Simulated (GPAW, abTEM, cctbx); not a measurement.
## PbSe: the scripts behind a bonding study

Short scripts, each with its output. The structure was built from the rock-salt structure type, with a starting volume within about 10 % of a database entry's, and then relaxed; it need not be the stable form.

### 1. Build the all-electron density and subtract free atoms

```text
cell
1.0
     0.000000000    3.104369960    3.104369960
     3.104369960    0.000000000    3.104369960
     3.104369960    3.104369960    0.000000000
Pb Se
1 1
Direct
0.000000000 0.000000000 0.000000000
0.500000000 0.500000000 0.500000000
```

```python
import numpy as np
from ase.io import read
from ase.units import Bohr
from gpaw import GPAW, PW, FermiDirac
from gpaw.calculator import GPAW as OldGPAW
from gpaw.mpi import serial_comm, world
from scipy.special import erfc
from scipy.spatial import cKDTree

atoms = read("cell.vasp")
atoms.calc = GPAW(mode=PW(450), xc="PBE", kpts={"size": (5, 5, 5), "gamma": True},
                 occupations=FermiDirac(0.05), maxiter=120, symmetry={"tolerance": 1e-5}, txt="scf.txt")
atoms.get_potential_energy()
rho = atoms.calc.get_all_electron_density(gridrefinement=2)
moments = atoms.get_magnetic_moments() if atoms.calc.get_number_of_spins() == 2 else np.zeros(len(atoms))
total = atoms.get_magnetic_moment() if moments.any() else 0.0
if world.rank == 0:
    free = OldGPAW(mode=PW(450), xc="PBE", txt=None, communicator=serial_comm)
    neutral = atoms.copy()
    neutral.set_initial_magnetic_moments(None)
    free.initialize(neutral)
    free.set_positions(neutral)
    drho = rho - free.get_all_electron_density(gridrefinement=2)
    # GPAW starts from confined atoms: exchange their smooth part for that of the datasets' free atoms
    h = np.stack(np.meshgrid(*[np.fft.fftfreq(n, 1 / n) for n in drho.shape], indexing="ij"), -1)
    gabs = np.linalg.norm(h @ atoms.cell.reciprocal(), axis=-1)
    tails = np.fft.fftn(free.get_pseudo_density(gridrefinement=2))
    g, form, v0 = np.linspace(0, gabs.max(), 1500), {}, 0
    for e in set(atoms.symbols):
        idx = atoms.symbols.search(e)
        d = free.setups[idx[0]].data
        r, w = d.rgd.r_g * Bohr, d.rgd.r_g**2 * d.rgd.dr_g
        j0 = np.sinc(2 * g[:, None] * r)
        smooth = sum(f * p**2 for f, p in zip(d.f_j, d.phit_jg)) + np.sqrt(4 * np.pi) * d.nct_g
        full = sum(f * p**2 for f, p in zip(d.f_j, d.phi_jg)) + np.sqrt(4 * np.pi) * d.nc_g
        phase = sum(np.exp(-2j * np.pi * h @ s) for s in atoms.get_scaled_positions()[idx])
        tails -= np.interp(gabs, g, j0 @ (smooth * w)) * phase * drho.size / atoms.get_volume()
        form[e] = j0 @ (full * w)
        v0 += 2 * np.pi / 3 * 14.3996 * (full * w * r**2).sum() * len(idx)  # V A^3
    tails *= 0.5 * erfc((gabs - 1.8) / 0.25)  # the tails differ at long wavelengths alone
    drho += np.fft.ifftn(tails).real  # crystal minus superposed spherical free atoms
    np.save("drho.npy", drho)
    dv = atoms.get_volume() / drho.size
    print("grid", drho.shape, " electrons %.3f" % (rho.sum() * dv), " moved by bonding %.3f e" % (abs(drho).sum() * dv / 2))
    pts = np.indices(drho.shape).reshape(3, -1).T / drho.shape @ atoms.cell
    shifts = (np.indices((3, 3, 3)).reshape(3, -1).T - 1) @ atoms.cell
    images = (atoms.positions[None] + shifts[:, None]).reshape(-1, 3)
    dist, idx = cKDTree(images).query(pts, k=4)
    out = drho.ravel()[dist[:, 0] > 0.5]
    print("deformation density beyond 0.5 A of the nuclei: max %.3f, min %.3f e/A^3" % (out.max(), out.min()))
    tie = dist < dist[:, :1] + 1e-4
    q = -np.bincount((idx % len(atoms))[tie], (drho.ravel()[:, None] / tie.sum(1, keepdims=True) * tie)[tie], len(atoms)) * dv
    print("atom        x       y       z   Voronoi charge  moment")
    for a, s, c, m in zip(atoms, atoms.get_scaled_positions(), q, moments):
        print("%-2s%-3d %7.4f %7.4f %7.4f %10.3f %10.2f" % (a.symbol, a.index + 1, *s, c, m))
    np.savez("free.npz", g=g, **form)
    print("mean inner potential of superposed free atoms %.3f V" % (v0 / atoms.get_volume()))
    print("total magnetic moment %.3f muB" % total)
```

```console
$ OMP_NUM_THREADS=1 mpirun -n 4 gpaw python run.py > gpaw.log
```

```text
grid (48, 48, 48)  electrons 116.000  moved by bonding 0.397 e
deformation density beyond 0.5 A of the nuclei: max 0.042, min -0.031 e/A^3
atom        x       y       z   Voronoi charge  moment
Pb1    0.0000  0.0000  0.0000      0.311       0.00
Se2    0.5000  0.5000  0.5000     -0.311       0.00
mean inner potential of superposed free atoms 16.308 V
total magnetic moment 0.000 muB
```

Time: 4.6 s on 4 cores of Arm Neoverse V2 (shared host), peak memory 0.62 GiB.

### 2. Fourier-transform the difference

```python
from cctbx import adptbx, crystal, miller, xray
from cctbx.eltbx import tiny_pse
import numpy as np

cs = crystal.symmetry(unit_cell=(6.2087, 6.2087, 6.2087, 90, 90, 90), space_group_symbol='Hall: -F 4 2 3')  # Fm-3m
atoms = [  # label, site, U (iso, or U11 U22 U33 U12 U13 U23 in A^2), occupancy
    ("Pb1", (0, 0, 0), 0.0000, 1),
    ("Se1", (0.5, 0, 0), 0.0000, 1),
]
xs = xray.structure(crystal_symmetry=cs)
for label, site, u, occ in atoms:
    u = adptbx.u_cif_as_u_star(cs.unit_cell(), u) if isinstance(u, tuple) else u
    xs.add_scatterer(xray.scatterer(label, site=site, u=u, occupancy=occ))
xs.scattering_type_registry(table="wk1995")
drho = np.load("drho.npy")
T = np.array([[-1, 1, 1], [1, -1, 1], [1, 1, -1]])  # conventional axes in terms of the primitive ones
dF = np.fft.ifftn(drho) * 239.33731  # electrons a conventional cell, indexed by primitive hkl
ms = miller.build_set(cs, anomalous_flag=False, d_min=0.9).sort("resolution")
iam = ms.structure_factors_from_scatterers(xs, algorithm="direct").f_calc()
p1 = xs.expand_to_p1()
z = np.array([tiny_pse.table(sc.scattering_type).atomic_number() for sc in p1.scatterers()])
x = np.array(p1.sites_frac())
free = np.load("free.npz")
print("static structure factors of the conventional cell: F in electrons, V (Mott-Bethe) in volts")
print("   h  k  l      d  |F| table  |F| free   |F| DFT   change   |V| free  |V| DFT  change %")
for h, d, table in list(zip(ms.indices(), ms.d_spacings().data(), iam.data()))[:16]:
    df = dF[tuple(np.rint(np.linalg.solve(T, h)).astype(int))]
    phase = np.exp(2j * np.pi * x @ h)
    f = sum(np.interp(1 / d, free["g"], free[sc.scattering_type]) * p for sc, p in zip(p1.scatterers(), phase))
    fz = (z * phase).sum()
    c = 14.3996 * d * d / (np.pi * cs.unit_cell().volume())
    v0, v1 = abs(fz - f) * c, abs(fz - f - df) * c
    print("%4d%3d%3d %7.4f %9.3f %9.3f %9.3f %8.3f %9.3f %8.3f %8s" % (h + (d, abs(table), abs(f), abs(f + df), abs(f + df) - abs(f), v0, v1, "%.1f" % (100 * (v1 / v0 - 1)) if v0 > 0.02 else "-")))
```

```console
$ python run.py
```

```text
static structure factors of the conventional cell: F in electrons, V (Mott-Bethe) in volts
   h  k  l      d  |F| table  |F| free   |F| DFT   change   |V| free  |V| DFT  change %
   1  1  1  3.5846   179.370   179.098   178.282   -0.817     3.175    3.376      6.3
   0  2  0  3.1044   405.580   405.469   405.922    0.453    10.803   10.719     -0.8
   0  2  2  2.1951   372.490   372.439   372.312   -0.126     8.449    8.461      0.1
   1  3  1  1.8720   159.185   159.199   159.647    0.448     2.201    2.171     -1.4
   2  2  2  1.7923   349.107   348.975   348.695   -0.280     7.076    7.094      0.2
   0  4  0  1.5522   330.782   330.581   330.834    0.253     6.156    6.144     -0.2
   1  3  3  1.4244   145.357   145.468   145.614    0.145     1.808    1.802     -0.3
   0  4  2  1.3883   315.600   315.359   315.403    0.043     5.487    5.485     -0.0
   2  4  2  1.2673   302.593   302.332   302.306   -0.026     4.973    4.974      0.0
   3  3  3  1.1949   135.415   135.476   135.484    0.008     1.545    1.545     -0.0
   1  5  1  1.1949   135.415   135.476   135.446   -0.030     1.545    1.546      0.1
   0  4  4  1.0976   281.062   280.794   280.795    0.001     4.227    4.227     -0.0
   1  5  3  1.0495   127.921   127.977   127.920   -0.057     1.350    1.352      0.1
   2  4  4  1.0348   271.939   271.670   271.656   -0.015     3.944    3.944      0.0
   0  6  0  1.0348   271.939   271.670   271.685    0.015     3.944    3.944     -0.0
   0  6  2  0.9817   263.654   263.385   263.388    0.003     3.703    3.703     -0.0
```

Time: 0.25 s on 1 core of Arm Neoverse V2 (shared host), peak memory 0.08 GiB.

### 3. Rock the beam across one reflection

```python
import abtem
import numpy as np
from ase.build import make_supercell
from ase.io import read

abtem.config.set({"dask.lazy": False, "fft": "fftw", "diagnostics.progress_bar": False})
M = [[-1, -1, 1], [2, -2, 0], [0, 0, 2]]  # rows: x, y and beam direction in the primitive cell's axes
unit = make_supercell(read("cell.vasp"), M)
unit.set_cell(list(unit.cell.lengths()) + [90, 90, 90], scale_atoms=True)
unit.positions[:, 2] += 1.0976  # keeps atomic planes off the slice boundaries
unit.wrap()
slab = unit * (1, 1, 56)
print(slab.get_chemical_formula(), "| box %.2f x %.2f x %.2f A" % tuple(slab.cell.lengths()))

# change of the potential by bonding, from the DFT deformation density (Poisson's equation term by term)
drho = np.load("drho.npy")
prim = read("cell.vasp")
h = np.stack(np.meshgrid(*[np.fft.fftfreq(n, 1 / n) for n in drho.shape], indexing="ij"), -1).reshape(-1, 3).astype(int)
g2 = ((h @ prim.cell.reciprocal()) ** 2).sum(1)
keep = (g2 > 0) & (g2 < 2.5**2)
shape = (138, 196, 48)
vg = np.zeros(shape, complex)
hm = h[keep] @ np.array(M).T
move = np.exp(-2j * np.pi * hm[:, 2] * (1.0976 / unit.cell[2, 2] - 0.5 / shape[2]))  # the same shift, sampled at mid-points
vg[tuple(hm.T % np.array(shape)[:, None])] = -14.3996 / np.pi * (np.fft.fftn(drho).ravel() / drho.size)[keep] / g2[keep] * move
dV = np.fft.ifftn(vg).real * vg.size
dV = dV.reshape(138, 196, 4, 12).mean(3) * unit.cell[2, 2] / 4  # V A, projected in each slice
dV = np.tile(dV.transpose(2, 0, 1), (56, 1, 1))


def build(atoms):
    p = abtem.Potential(atoms, gpts=(138, 196), slice_thickness=[slab.cell[2, 2] / 224] * 224,
                        parametrization="lobato", projection="infinite", exit_planes=56).build()
    p.array[:] += BONDING * dV
    return p


def potentials():
    yield build(slab)  # atoms at rest


for label, BONDING in (("IAM", 0.0), ("DFT", 1.0)):
    print("=====", label)
    potential = build(slab)
    print("grid", potential.gpts, "slices", potential.num_slices)
    thickness = potential.exit_thicknesses
    h = np.array(M) @ np.linalg.solve(np.array([[-1, 1, 1], [1, -1, 1], [1, 1, -1]]), [1, -1, 1])
    ix, iy = round(h[0]) * 1, round(h[1]) * 1
    gxy = h[:2] / unit.cell.lengths()[:2]
    along = gxy / np.hypot(*gxy)
    across = np.array([-along[1], along[0]])
    bragg = 500 * abtem.PlaneWave(energy=300000).wavelength * np.hypot(*gxy)
    print("Bragg angle %.3f mrad; beam tilted 55 mrad off the zone axis across the row" % bragg)
    print("dark-field intensity of 1 -1 1 against tilt along the row, in Bragg angles")
    print("  t (A)" + "".join("%8.2f" % s for s in [0.2, 0.4, 0.6, 0.8, 1.0, 1.2, 1.4, 1.6, 1.8, 2.0, 2.2, 2.4, 2.6]))
    rows = []
    row = [(n * ix, n * iy) for n in range(-8, 9)]
    for s in [0.2, 0.4, 0.6, 0.8, 1.0, 1.2, 1.4, 1.6, 1.8, 2.0, 2.2, 2.4, 2.6]:
        tilt = -s * bragg * along + 55 * across
        dp = abtem.PlaneWave(energy=300000, tilt=tuple(tilt)).multislice(potential).diffraction_patterns(max_angle="valid").array
        rows.append(dp[:, dp.shape[1] // 2 + ix, dp.shape[2] // 2 + iy])
        if s == 1.0:
            cx, cy = dp.shape[1] // 2, dp.shape[2] // 2
            share = sum(dp[:, cx + i, cy + j] for i, j in row if abs(i) < cx and abs(j) < cy) / dp.sum(axis=(1, 2))
            total = dp.sum(axis=(1, 2))
    for t, a in list(zip(thickness, np.array(rows).T))[1:]:
        print("%7.1f" % t + "".join("%8.4f" % v for v in a))
    print("at the Bragg tilt, share in the row:", share[1:].round(3).tolist(), "total:", total[1:].round(3).tolist())
```

```console
$ python run.py
```

```text
Pb448Se448 | box 6.21 x 8.78 x 491.71 A
===== IAM
grid (138, 196) slices 224
Bragg angle 2.746 mrad; beam tilted 55 mrad off the zone axis across the row
dark-field intensity of 1 -1 1 against tilt along the row, in Bragg angles
  t (A)    0.20    0.40    0.60    0.80    1.00    1.20    1.40    1.60    1.80    2.00    2.20    2.40    2.60
  122.9  0.0448  0.0460  0.0466  0.0469  0.0468  0.0468  0.0467  0.0460  0.0445  0.0426  0.0402  0.0374  0.0345
  245.9  0.1918  0.2016  0.2048  0.1991  0.1933  0.1997  0.2084  0.2061  0.1860  0.1523  0.1115  0.0720  0.0437
  368.8  0.2805  0.2871  0.2837  0.2710  0.2997  0.3607  0.3649  0.3023  0.2416  0.2029  0.1341  0.0597  0.0351
  491.7  0.3015  0.2838  0.2139  0.1644  0.2465  0.4148  0.3850  0.2495  0.2199  0.2442  0.1934  0.0589  0.0648
at the Bragg tilt, share in the row: [0.8029999732971191, 0.6129999756813049, 0.5950000286102295, 0.5820000171661377] total: [0.9919999837875366, 0.9829999804496765, 0.9789999723434448, 0.9760000109672546]
===== DFT
grid (138, 196) slices 224
Bragg angle 2.746 mrad; beam tilted 55 mrad off the zone axis across the row
dark-field intensity of 1 -1 1 against tilt along the row, in Bragg angles
  t (A)    0.20    0.40    0.60    0.80    1.00    1.20    1.40    1.60    1.80    2.00    2.20    2.40    2.60
  122.9  0.0505  0.0518  0.0526  0.0529  0.0528  0.0528  0.0527  0.0519  0.0503  0.0481  0.0454  0.0423  0.0390
  245.9  0.2117  0.2235  0.2279  0.2229  0.2178  0.2251  0.2337  0.2295  0.2056  0.1670  0.1214  0.0778  0.0468
  368.8  0.2987  0.3058  0.3008  0.2911  0.3281  0.3953  0.3976  0.3264  0.2572  0.2133  0.1401  0.0613  0.0359
  491.7  0.3040  0.2866  0.2067  0.1615  0.2583  0.4335  0.3971  0.2524  0.2175  0.2438  0.1954  0.0569  0.0642
at the Bragg tilt, share in the row: [0.8019999861717224, 0.6150000095367432, 0.6000000238418579, 0.5839999914169312] total: [0.9909999966621399, 0.9819999933242798, 0.9789999723434448, 0.9760000109672546]
```

Time: 19 s.

### 4. Get the inner potential from a slab

```python
import numpy as np
from ase.io import read
from ase.units import Bohr
from gpaw import GPAW, PW, FermiDirac
from gpaw.calculator import GPAW as OldGPAW
from gpaw.mpi import serial_comm, world
from scipy.special import erfc
from ase.build import make_supercell

M = [[-1, 1, -1], [-1, 1, 1], [1, 1, -1]]  # rows: x, y and surface normal in the primitive cell's axes
unit = make_supercell(read("cell.vasp"), M)
unit.set_cell(list(unit.cell.lengths()) + [90, 90, 90], scale_atoms=True)
unit.positions[:, 2] -= 4.6544
unit.wrap()
atoms = unit * (1, 1, 2)
thickness = atoms.cell[2, 2]
atoms.center(vacuum=6, axis=2)
atoms.pbc = (True, True, False)
atoms.calc = GPAW(mode=PW(450), xc="PBE", kpts={"size": (3, 3, 1), "gamma": True},
                 occupations=FermiDirac(0.05), maxiter=120, symmetry={"tolerance": 1e-5}, poissonsolver={"dipolelayer": "xy"}, txt="slab.txt")
atoms.get_potential_energy()
rho = atoms.calc.get_all_electron_density(gridrefinement=2)
v = atoms.calc.get_electrostatic_potential().mean(axis=(0, 1))
ef = atoms.calc.get_fermi_level()
if world.rank == 0:
    free = OldGPAW(mode=PW(450), xc="PBE", txt=None, communicator=serial_comm)
    neutral = atoms.copy()
    neutral.set_initial_magnetic_moments(None)
    free.initialize(neutral)
    free.set_positions(neutral)
    drho = rho - free.get_all_electron_density(gridrefinement=2)
    # GPAW starts from confined atoms: exchange their smooth part for that of the datasets' free atoms
    h = np.stack(np.meshgrid(*[np.fft.fftfreq(n, 1 / n) for n in drho.shape], indexing="ij"), -1)
    gabs = np.linalg.norm(h @ atoms.cell.reciprocal(), axis=-1)
    tails = np.fft.fftn(free.get_pseudo_density(gridrefinement=2))
    g, form, v0 = np.linspace(0, gabs.max(), 1500), {}, 0
    for e in set(atoms.symbols):
        idx = atoms.symbols.search(e)
        d = free.setups[idx[0]].data
        r, w = d.rgd.r_g * Bohr, d.rgd.r_g**2 * d.rgd.dr_g
        j0 = np.sinc(2 * g[:, None] * r)
        smooth = sum(f * p**2 for f, p in zip(d.f_j, d.phit_jg)) + np.sqrt(4 * np.pi) * d.nct_g
        full = sum(f * p**2 for f, p in zip(d.f_j, d.phi_jg)) + np.sqrt(4 * np.pi) * d.nc_g
        phase = sum(np.exp(-2j * np.pi * h @ s) for s in atoms.get_scaled_positions()[idx])
        tails -= np.interp(gabs, g, j0 @ (smooth * w)) * phase * drho.size / atoms.get_volume()
        form[e] = j0 @ (full * w)
        v0 += 2 * np.pi / 3 * 14.3996 * (full * w * r**2).sum() * len(idx)  # V A^3
    tails *= 0.5 * erfc((gabs - 1.8) / 0.25)  # the tails differ at long wavelengths alone
    drho += np.fft.ifftn(tails).real  # crystal minus superposed spherical free atoms
    n = drho.mean(axis=(0, 1))
    dz = atoms.cell[2, 2] / len(n)
    dV = 180.951 * np.cumsum(np.cumsum(n)) * dz**2  # V; d2V/dz2 = e n / eps0, zero in the vacuum below
    step = dV[-1]
    print(atoms.get_chemical_formula(), "| slab of %.3f A, cell height %.2f A" % (thickness, atoms.cell[2, 2]))
    print("vacuum step across the slab %.3f V" % step)
    print("Fermi level below the vacuum: %.2f eV (bottom), %.2f eV (top)" % (v[3] - ef, v[-4] - ef))
    inside = np.arange(len(n)) * dz
    ramp = np.clip((inside - atoms.cell[2, 2] / 2) / thickness + 0.5, 0, 1) * step
    print("change of the mean inner potential by bonding %.3f V" % ((dV - ramp).sum() * dz / thickness))
    np.save("profile.npy", np.c_[inside, n, dV])
```

```console
$ OMP_NUM_THREADS=1 mpirun -n 4 gpaw python run.py > gpaw.log
```

```text
Pb8Se8 | slab of 12.417 A, cell height 21.31 A
vacuum step across the slab -0.004 V
Fermi level below the vacuum: 3.98 eV (bottom), 3.98 eV (top)
change of the mean inner potential by bonding -1.132 V
```

Time: 50 s.

[Outputs are excerpts: Python notices, other lines and further rows are left out; steps that failed or that the build refused (PBEsol, TPSS) are not shown.]

[Logs are printed without paths, hosts, clocks, repeated set-up lines and the standing remarks that a program may print on its own settings, such as how far it seeks lower states.]
